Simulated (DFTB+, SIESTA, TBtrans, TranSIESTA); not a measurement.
# Transport through bicyclooctanedithiolate between two C chains (relaxed at zero bias, lead layers held), part 3 of 6

A study of how the conductance of bicyclooctanedithiolate between two C chains (relaxed at zero bias, lead layers held) changes with the level of theory. The current runs along the third cell vector; the first and last atoms are layers of the leads.

SIESTA 5.4.2, TranSIESTA 5.4.2, TBtrans 5.4.2, DFTB+ 25.1 with libNEGF and DFTB+ 25.1; PBE, numerical atomic orbitals (DZP), PseudoDojo norm-conserving files converted to PSML; other levels are named step by step (the session's first sound run).

So far, transmission at the Fermi level: step 5 (T(E) at 0 V, case PBE, DZP) 0.00256. Also open channels of the lead: step 5 2.00.

### Step 6. The open system under bias, bias 0.25 V

This step: PBE, numerical atomic orbitals (DZP), PseudoDojo norm-conserving files converted to PSML; open system by non-equilibrium Green functions (TranSIESTA 5.4.2).

The lower lead's level is set to +0.125 eV and the upper one's to -0.125 eV. The run starts from the density of the voltage before, since a large jump in bias often fails to converge.

The input, DEV.fdf:

```
SystemLabel DEV
NumberOfAtoms 38
NumberOfSpecies 3
%block ChemicalSpeciesLabel
  1 6 C
  2 16 S
  3 1 H
%endblock ChemicalSpeciesLabel
LatticeConstant 1.0 Ang
%block LatticeVectors
  11.285352 0.000000 0.000000
  0.000000 11.366024 0.000000
  0.000000 0.000000 27.960517
%endblock LatticeVectors
AtomicCoordinatesFormat Ang
%block AtomicCoordinatesAndAtomicSpecies
  5.642676 5.683012 0.640000 1
  5.642676 5.683012 1.920000 1
  5.642676 5.683012 3.200000 1
  5.642676 5.683012 4.480000 1
  5.642676 5.683012 5.760000 1
  5.642676 5.683012 7.040000 1
  5.743082 5.563963 8.378659 1
  5.819340 5.448594 9.661225 1
  6.684399 4.831753 10.960564 2
  3.818240 4.795963 12.286610 3
  4.720962 3.269520 12.529201 3
  5.087398 7.069645 12.605904 3
  5.954321 5.059043 12.703876 1
  4.616636 4.316798 12.902736 1
  6.819011 7.030746 13.057656 3
  5.841642 6.513659 13.213867 1
  7.164260 3.282634 13.148260 3
  8.035615 4.829228 13.370830 3
  7.051185 4.325923 13.534386 1
  4.234151 4.325948 14.426130 1
  3.249730 4.829268 14.589688 3
  4.121056 3.282661 14.812255 3
  5.443728 6.513658 14.746656 1
  4.466368 7.030763 14.902865 3
  6.668695 4.316780 15.057783 1
  5.331026 5.059046 15.256641 1
  6.197981 7.069633 15.354618 3
  6.564355 3.269501 15.431313 3
  7.467102 4.795929 15.673906 3
  4.600945 4.831761 16.999942 2
  5.466012 5.448595 18.299283 1
  5.542274 5.563969 19.581868 1
  5.642676 5.683012 20.920517 1
  5.642676 5.683012 22.200517 1
  5.642676 5.683012 23.480517 1
  5.642676 5.683012 24.760517 1
  5.642676 5.683012 26.040517 1
  5.642676 5.683012 27.320517 1
%endblock AtomicCoordinatesAndAtomicSpecies
XC.Functional GGA
XC.Authors PBE
PAO.BasisSize DZP
PAO.EnergyShift 0.01 Ry
PAO.SplitNorm 0.15
Mesh.Cutoff 250 Ry
ElectronicTemperature 300 K
Spin non-polarized
MaxSCFIterations 120
SCF.MustConverge true
SCF.DM.Tolerance 0.002
SCF.H.Tolerance 0.03 eV
TS.SCF.DM.Tolerance 0.0001
TS.SCF.H.Tolerance 3.675e-04 Ry
SCF.Mixer.Method Pulay
SCF.Mixer.Weight 0.1
SCF.Mixer.History 4
WriteMullikenPop 1
%block kgrid.MonkhorstPack
  1 0 0 0.0
  0 1 0 0.0
  0 0 6 0.0
%endblock kgrid.MonkhorstPack
%block TS.Elecs
  Left
  Right
%endblock TS.Elecs
%block TS.Elec.Left
  HS ELEC.TSHS
  DM-init bulk
  chemical-potential Left
  semi-inf-direction -A3
  electrode-position 1
  bulk true
  Eta 0.0001 eV
  Out-of-core true
  tbt.Out-of-core false
%endblock TS.Elec.Left
%block TS.Elec.Right
  HS ELEC.TSHS
  DM-init bulk
  chemical-potential Right
  semi-inf-direction +A3
  electrode-position end -1
  bulk true
  Eta 0.0001 eV
  Out-of-core true
  tbt.Out-of-core false
%endblock TS.Elec.Right
%block TS.ChemPots
  Left
  Right
%endblock TS.ChemPots
%block TS.ChemPot.Left
  mu V/2
  contour.eq
    begin
      C-Left
      T-Left
    end
%endblock TS.ChemPot.Left
%block TS.Contour.C-Left
  part circle
  from -40.0 eV + V/2 to -10 kT + V/2
  points 25
  method g-legendre
%endblock TS.Contour.C-Left
%block TS.Contour.T-Left
  part tail
  from prev to inf
  points 10
  method g-fermi
%endblock TS.Contour.T-Left
%block TS.ChemPot.Right
  mu -V/2
  contour.eq
    begin
      C-Right
      T-Right
    end
%endblock TS.ChemPot.Right
%block TS.Contour.C-Right
  part circle
  from -40.0 eV - V/2 to -10 kT - V/2
  points 25
  method g-legendre
%endblock TS.Contour.C-Right
%block TS.Contour.T-Right
  part tail
  from prev to inf
  points 10
  method g-fermi
%endblock TS.Contour.T-Right
TS.Elecs.Neglect.Principal true
TS.Contours.Eq.Pole 2.5 eV
%block TS.Contours.nEq
  neq
%endblock TS.Contours.nEq
%block TS.Contour.nEq.neq
  part line
  from -|V|/2 - 5 kT to |V|/2 + 5 kT
  delta 0.02 eV
  method mid-rule
%endblock TS.Contour.nEq.neq
SaveElectrostaticPotential true
DM.UseSaveDM true
SolutionMethod transiesta
TS.Voltage 0.25 eV
TS.SCF.dQ.Converge false
TS.Contours.nEq.Eta 0.005 eV
```

Launch:

```bash
> OMP_NUM_THREADS=1 mpirun -n 2 siesta DEV.fdf > dzp.scf0.25.out
```

The program printed:

```text
[set-up: chosen lines alone; mixer, timer, moment and ruler lines and repeats of a warning are left out throughout]
                           *  WELCOME TO SIESTA  *
reinit: Reading from file DEV.fdf
reinit: System Label: DEV
# WARNING: This information might be incomplete!
siesta: System type = chain
initatomlists: Number of atoms, orbitals, and projectors:     38   398   288
redata: Spin configuration                          = none
redata: Mesh Cutoff                                 =   250.0000 Ry
redata: Max. number of SCF Iter                     =      120
Total number of electrons:   120.000000
siesta: k-grid: Number of k-points = 4
ts: Voltage                                         =    0.2500 Volts
ts: Electronic temperature                          =  300.000000 K
ts: Solution method                                 =    BTD
ts:           >> Electrodes <<
ts: >> Left
ts:   Semi-infinite direction for electrode         = negative wrt. E3
ts:   Chemical shift                                =    0.125000 eV
ts:   Electronic temperature                        =  300.000000 K
ts:   Bulk H, S in electrode region                 =    T
ts: >> Right
ts:   Semi-infinite direction for electrode         = positive wrt. E3
ts:   Chemical shift                                =   -0.125000 eV
ts:   Electronic temperature                        =  300.000000 K
ts:   Bulk H, S in electrode region                 =    T
ts:            >> Residual contour <<
ts:    Number of poles                              =   16
ts:    Number of poles                              =   16
ts:          >> Equilibrium contour <<
ts:         >> non-Equilibrium contour <<
 Left principal cell is perfect!
 Right principal cell is perfect!
Attempting to read DM, EDM from TSDE file... Succeeded...
                     *  WELCOME TO TRANSIESTA  *
InitMesh: MESH = 108 x 120 x 270 = 3499200
InitMesh: Mesh cutoff (required, used) =   250.000   253.116 Ry
[...]
transiesta: Charge distribution, target =    120.00000
Total charge                  [Q]  :    119.85097
Device                        [D]  :     70.40314
Left                          [E1] :    22.36468
Left                 / device [C1] :     1.54157
Right                         [E2] :    22.36468
Right                / device [C2] :     1.54159
Other                         [O]  :      1.63532
Excess charge                [dQ]  : -1.49030E-01
ts-q:         D        E1        C1        E2        C2         dQ
ts-q:    70.402    22.365     1.586    22.365     1.467 -0.180E+00
[...]
iscf     Eharris(eV)        E_KS(eV)     FreeEng(eV)     dDmax    Ef(eV) dHmax(eV)
ts-scf:    1    -5921.748837    -5922.903934    -5922.903934  0.108505 -4.608852  2.283139
ts-q:    70.450    22.365     1.390    22.365     1.614 -0.181E+00
ts-scf:    2    -5919.208162    -5922.172221    -5922.172221  0.357645 -4.608852  4.254906
ts-q:    70.462    22.365     1.564    22.365     1.556 -0.541E-01
ts-scf:    3    -5927.168736    -5925.203850    -5925.203850  0.253403 -4.608852  0.694263
ts-q:    70.425    22.365     1.553    22.365     1.544 -0.113E+00
ts-scf:    4    -5923.351463    -5924.290593    -5924.290593  0.024603 -4.608852  0.315168
ts-q:    70.390    22.365     1.540    22.365     1.534 -0.171E+00
ts-scf:    5    -5922.443180    -5923.380522    -5923.380522  0.023059 -4.608852  0.151619
ts-q:    70.404    22.365     1.544    22.365     1.539 -0.147E+00
ts-scf:    6    -5924.136798    -5923.755567    -5923.755567  0.008811 -4.608852  0.012507
ts-q:    70.402    22.365     1.544    22.365     1.539 -0.151E+00
ts-scf:    7    -5923.633459    -5923.695153    -5923.695153  0.001603 -4.608852  0.015167
ts-q:    70.403    22.365     1.544    22.365     1.539 -0.149E+00
ts-scf:    8    -5923.759569    -5923.727034    -5923.727034  0.000807 -4.608852  0.002406
ts-q:    70.403    22.365     1.544    22.365     1.539 -0.149E+00
ts-scf:    9    -5923.728283    -5923.727655    -5923.727655  0.000127 -4.608852  0.001856
ts-q:    70.403    22.365     1.544    22.365     1.539 -0.149E+00
ts-scf:   10    -5923.726133    -5923.726894    -5923.726894  0.000168 -4.608852  0.002446
ts-q:    70.403    22.365     1.544    22.365     1.539 -0.149E+00
ts-scf:   11    -5923.729261    -5923.728073    -5923.728073  0.000264 -4.608852  0.000537
ts-q:    70.403    22.365     1.544    22.365     1.539 -0.149E+00
ts-scf:   12    -5923.727281    -5923.727681    -5923.727681  0.000026 -4.608852  0.000298
SCF Convergence by DM+H criterion
max |DM_out - DM_in|         :     0.0000264242
max |H_out - H_in|      (eV) :     0.0002984408
     Q(TS) - Q(dev)          :    -0.1489604386
SCF cycle converged after 12 iterations
[...]
siesta: E_KS(eV) =            -4695.9810
[...]
Max    2.374364    constrained
[...]
Max    1.469043    constrained
[...]
transiesta: Charge distribution, target =    120.00000
Total charge                  [Q]  :    119.85104
Device                        [D]  :     70.40319
Left                          [E1] :    22.36468
Left                 / device [C1] :     1.54397
Right                         [E2] :    22.36468
Right                / device [C2] :     1.53920
Other                         [O]  :      1.63532
Excess charge                [dQ]  : -1.48960E-01
[...]
siesta: Final energy (eV):
siesta:  Band Struct. =   -1545.023893
siesta:       Kinetic =    3019.551742
siesta:       Hartree =    9305.798424
siesta:         Edftu =       0.000000
siesta:       Eso     =       0.000000
siesta:    Ext. field =       0.000000
siesta:         Exch. =   -1523.026381
siesta:         Corr. =    -140.554110
siesta:     Bulk bias =       0.000000
siesta:   Exch.-corr. =   -1663.580491
siesta:  Ion-electron =  -21363.925197
siesta:       Ion-ion =    6006.174500
siesta:       Ekinion =       0.000000
siesta: D3 dispersion =       0.000000
siesta:         Total =   -4695.981022
ts:         E-dN  =       0.078055
ts:     Band Stru =    -950.479002
ts:       Kinetic =    1729.209081
ts:      Ion-elec =  -21301.329195
ts:         Total =   -5923.727681
siesta:         Fermi =      -4.608852
[...]
WARNING: BASIS_ENTHALPY and BASIS_HARRIS_ENTHALPY files are deprecated. They will be removed in future releases.
[...]
dhscf: Vacuum level (max, mean) =    0.064501   -0.338222 eV
[...]
Job completed
Job completed
```

Run time: 27 s. Hardware: 2 MPI ranks of Intel Xeon 6975P-C (Granite Rapids), shared host; peak memory 0.85 GiB.

Electrostatic, mean over the points within 1.5 Å of the atoms' projections. Potential energy less that at 0 V, bias 0.25 V against z:

z (Å), potential energy less that at 0 V, bias 0.25 V (eV) and a bar from the least value:
```
        0      0.125 ##############################
        1      0.121 #############################
        2      0.116 #############################
        3      0.112 ############################
        4      0.109 ############################
        5      0.106 ############################
        6      0.104 ###########################
        7      0.103 ###########################
        8      0.098 ###########################
        9      0.090 ##########################
       10      0.079 ########################
       11      0.064 #######################
       12      0.040 ####################
       13      0.019 #################
       14     -0.001 ###############
       15     -0.020 ############
       16     -0.042 ##########
       17     -0.065 #######
       18     -0.080 #####
       19     -0.091 ####
       20     -0.098 ###
       21     -0.104 ##
       22     -0.105 ##
       23     -0.107 ##
       24     -0.110 #
       25     -0.113 #
       26     -0.117 #
       27     -0.122
```

The open region is not held to a fixed charge; it ends 0.15 electron under neutrality, which is much: levels can be shifted.

### Step 7. Transmission and current under bias, case PBE, DZP, bias 0.25 V

This step: PBE, numerical atomic orbitals (DZP), PseudoDojo norm-conserving files converted to PSML; open system by non-equilibrium Green functions (TBtrans 5.4.2).

The transmission is formed anew from the Hamiltonian under bias, and the current is its integral weighted by the difference of the leads' Fermi functions.

The input, TBT.fdf:

```
TS.Voltage 0.25 eV
%block TBT.k
  1 0 0 0.0
  0 1 0 0.0
  0 0 1 0.0
%endblock TBT.k
%block TBT.Contour.line
  from -2.0125 eV to 2.0125 eV
  delta 0.025 eV
  method mid-rule
%endblock TBT.Contour.line
TBT.T.Bulk true
TBT.DOS.Gf true
TBT.T.Eig 3
TBT.Elecs.Eta 0.0001 eV
TBT.DOS.A true
TBT.Current.Orb true
%include DEV.fdf
```

Launch:

```bash
> OMP_NUM_THREADS=1 mpirun -n 2 tbtrans TBT.fdf > dzp.tbt0.25.out
```

The program printed:

```text
[set-up: chosen lines alone; mixer, timer, moment and ruler lines and repeats of a warning are left out throughout]
                           *  WELCOME TO TBtrans  *
reinit: Reading from file TBT.fdf
reinit: System Label: DEV
tbt: Number of transport k-points = 1
tbt: Electronic temperature (reference)             =  300.0000 K
tbt: Voltage                                        =    0.2500 Volts
tbt:           >> Electrodes <<
tbt: >> Left
tbt:   Chemical shift                               =    0.125000 eV
tbt:   Electronic temperature                       =  300.000000 K
tbt:   Electrode self-energy imaginary Eta          =  0.1000E-03 eV
tbt: >> Right
tbt:   Chemical shift                               =   -0.125000 eV
tbt:   Electronic temperature                       =  300.000000 K
tbt:   Electrode self-energy imaginary Eta          =  0.1000E-03 eV
ts:              >> TBtrans contour <<
 Left principal cell is perfect!
 Right principal cell is perfect!
Region (26): [A]-device
  [ 7 -- 32 ]
  [ 1 -- 6 ]
  [ 33 -- 38 ]
Region (4): [TRI] device region
tbt: [memory] sum of electrode and sparse: 3.304 MB
tbt: Estimated file size of DEV.TBT.nc: 30.088 MB
[...]
Currents (ensure entire Fermi function window):
Left -> Right, V [V] / I [A]: 0.250000     V / 0.248513E-07 A
Left -> Right, V [V] / P [W]: 0.250000     V / -.296702E-08 W
```

Elapsed: 4.8 s, on 2 MPI ranks; peak memory 0.2 GiB.

This step gave:

```
transmission at the Fermi level : 0.002561
current                         : 4.97e-8 A, both spins
```

One spin; bias 0.25 V. Table of transmission by energy, zero at the mean Fermi level:

energy (eV), transmission and a bar:
```
   -2.000     0.0037 ######
   -1.800     0.0022 ###
   -1.600     0.0015 #
   -1.400     0.0012 
   -1.200     0.0011 
   -1.000     0.0012 
   -0.800     0.0014 #
   -0.600     0.0016 #
   -0.400     0.0019 ##
   -0.200     0.0022 ###
    0.000     0.0026 ####
    0.200     0.0030 #####
    0.400     0.0035 ######
    0.600     0.0040 #######
    0.800     0.0047 #########
    1.000     0.0055 ###########
    1.200     0.0064 #############
    1.400     0.0076 ################
    1.600     0.0090 ####################
    1.800     0.0108 ########################
    2.000     0.0132 ##############################
```

The current is 49.7 nA for both spins, so I/V is 0.00257 G0. TBtrans prints one spin, half of that. By hand: Landauer's sum over the window from -0.125 to 0.125 eV: T at five even points is 0.00233, 0.00244, 0.00256, 0.00268, 0.00281, Simpson's rule gives a mean of 0.00256, and I ≈ 77.48 µS × 0.00256 × 0.25 V = 49.7 nA, with sharp Fermi edges.

### Step 8. Self-consistent junction under bias, bias 0.5 V

This step: PBE, numerical atomic orbitals (DZP), PseudoDojo norm-conserving files converted to PSML; open system by non-equilibrium Green functions (TranSIESTA 5.4.2).

The bias moves on to 0.5 V from the last converged density.

DEV.fdf: that of step 6 with these lines changed.

```diff
@@ -162,3 +162,3 @@
 SolutionMethod transiesta
-TS.Voltage 0.25 eV
+TS.Voltage 0.5 eV
 TS.SCF.dQ.Converge false
```

Launch:

```bash
> OMP_NUM_THREADS=1 mpirun -n 2 siesta DEV.fdf > dzp.scf0.5.out
```

The program printed:

```text
[...]
initatomlists: Number of atoms, orbitals, and projectors:     38   398   288
siesta: k-grid: Number of k-points = 4
ts: Voltage                                         =    0.5000 Volts
Attempting to read DM, EDM from TSDE file... Succeeded...
InitMesh: MESH = 108 x 120 x 270 = 3499200
[...]
iscf     Eharris(eV)        E_KS(eV)     FreeEng(eV)     dDmax    Ef(eV) dHmax(eV)
[...]
ts-scf:    9    -5923.722585    -5923.721811    -5923.721811  0.000174 -4.608852  0.001948
ts-q:    70.403    22.365     1.546    22.365     1.537 -0.149E+00
[...]
ts-q:    70.403    22.365     1.546    22.365     1.537 -0.149E+00
ts-scf:   12    -5923.716973    -5923.720272    -5923.720272  0.000090 -4.608852  0.000885
[...]
SCF Convergence by DM+H criterion
max |DM_out - DM_in|         :     0.0000904607
max |H_out - H_in|      (eV) :     0.0008847452
     Q(TS) - Q(dev)          :    -0.1489979281
SCF cycle converged after 12 iterations
Total charge                  [Q]  :    119.85100
Excess charge                [dQ]  : -1.48998E-01
siesta:         Total =   -4695.973613
siesta:         Fermi =      -4.608852
dhscf: Vacuum level (max, mean) =    0.189501   -0.338202 eV
Job completed
```

The job ended after 37 s (2 MPI ranks; peak memory 0.83 GiB).

Electrostatic, mean over the points within 1.5 Å of the atoms' projections. Potential energy less that at 0 V, bias 0.5 V against z:

z (Å), potential energy less that at 0 V, bias 0.5 V (eV) and a bar from the least value:
```
        0      0.250 ##############################
        1      0.241 #############################
        2      0.233 #############################
        3      0.225 ############################
        4      0.217 ############################
        5      0.211 ############################
        6      0.208 ###########################
        7      0.206 ###########################
        8      0.195 ###########################
        9      0.179 ##########################
       10      0.157 ########################
       11      0.127 #######################
       12      0.080 ####################
       13      0.038 #################
       14     -0.002 ###############
       15     -0.041 ############
       16     -0.084 ##########
       17     -0.131 #######
       18     -0.160 #####
       19     -0.182 ####
       20     -0.197 ###
       21     -0.208 ##
       22     -0.210 ##
       23     -0.213 ##
       24     -0.219 #
       25     -0.227 #
       26     -0.235 #
       27     -0.244
```

The open region is not held to a fixed charge; it ends 0.15 electron under neutrality, which is much: levels can be shifted.

### Step 9. Transmission and current under bias, case PBE, DZP, bias 0.5 V

This step: PBE, numerical atomic orbitals (DZP), PseudoDojo norm-conserving files converted to PSML; open system by non-equilibrium Green functions (TBtrans 5.4.2).

TBT.fdf: that of step 7 with these lines changed.

```diff
@@ -1,2 +1,2 @@
-TS.Voltage 0.25 eV
+TS.Voltage 0.5 eV
 %block TBT.k
```

Launch:

```bash
> OMP_NUM_THREADS=1 mpirun -n 2 tbtrans TBT.fdf > dzp.tbt0.5.out
```

The program printed:

```text
[set-up: chosen lines alone; mixer, timer, moment and ruler lines and repeats of a warning are left out throughout]
                           *  WELCOME TO TBtrans  *
reinit: Reading from file TBT.fdf
reinit: System Label: DEV
tbt: Number of transport k-points = 1
tbt: Electronic temperature (reference)             =  300.0000 K
tbt: Voltage                                        =    0.5000 Volts
tbt:           >> Electrodes <<
tbt: >> Left
tbt:   Chemical shift                               =    0.250000 eV
tbt:   Electronic temperature                       =  300.000000 K
[...]
tbt: >> Right
tbt:   Chemical shift                               =   -0.250000 eV
tbt:   Electronic temperature                       =  300.000000 K
tbt:   Electrode self-energy imaginary Eta          =  0.1000E-03 eV
ts:              >> TBtrans contour <<
 Left principal cell is perfect!
 Right principal cell is perfect!
Region (26): [A]-device
  [ 7 -- 32 ]
  [ 1 -- 6 ]
  [ 33 -- 38 ]
Region (4): [TRI] device region
tbt: [memory] sum of electrode and sparse: 3.304 MB
tbt: Estimated file size of DEV.TBT.nc: 30.088 MB
[...]
Currents (ensure entire Fermi function window):
Left -> Right, V [V] / I [A]: 0.500000     V / 0.501579E-07 A
Left -> Right, V [V] / P [W]: 0.500000     V / -.116691E-07 W
```

It took 5.5 s on 2 MPI ranks; peak memory 0.21 GiB.

One spin; bias 0.5 V. Transmission against energy, zero at the mean Fermi level:

```csv
energy (eV),transmission
-2.000,0.00368
-1.800,0.00221
-1.600,0.00149
-1.400,0.00119
-1.200,0.00113
-1.000,0.00122
-0.800,0.00139
-0.600,0.00162
-0.400,0.00189
-0.200,0.00221
0.000,0.00257
0.200,0.00299
0.400,0.00347
0.600,0.00403
0.800,0.00469
1.000,0.00548
1.200,0.00644
1.400,0.00760
1.600,0.00904
1.800,0.0108
2.000,0.0132
```

The current is 0.100 μA for both spins, so I/V is 0.00259 G0. TBtrans prints one spin, half of that. By hand: Landauer's sum over the window from -0.25 to 0.25 eV: T at five even points is 0.00213, 0.00234, 0.00257, 0.00283, 0.00310, Simpson's rule gives a mean of 0.00259, and I ≈ 77.48 µS × 0.00259 × 0.5 V = 0.100 μA, with sharp Fermi edges.

### Step 10. Current against voltage, case PBE, DZP

This step: PBE, numerical atomic orbitals (DZP), PseudoDojo norm-conserving files converted to PSML; open system by non-equilibrium Green functions (SIESTA post-processed).

The currents of all voltages are gathered, beside the estimate that a fixed zero-bias T(E) would give.

The current through one cell, both spins by bias:

```csv
bias (V),self-consistent (nA),from the zero-bias transmission (nA)
0.000,0,0
0.250,49.7,49.6
0.500,100,99.6
```

(Part 3 of 6 ends here.)

[Logs are printed without paths, hosts, clocks, repeated set-up lines and the standing remarks that a program may print on its own settings, such as how far it seeks lower states.]

[Hosts, paths, dates, database ids (printed as entryN), source tags and the programs' standing remarks are cut or masked in the printed files.]

[The hand estimate by Mott's formula is printed only where it lies within 25 % of the full integral.]
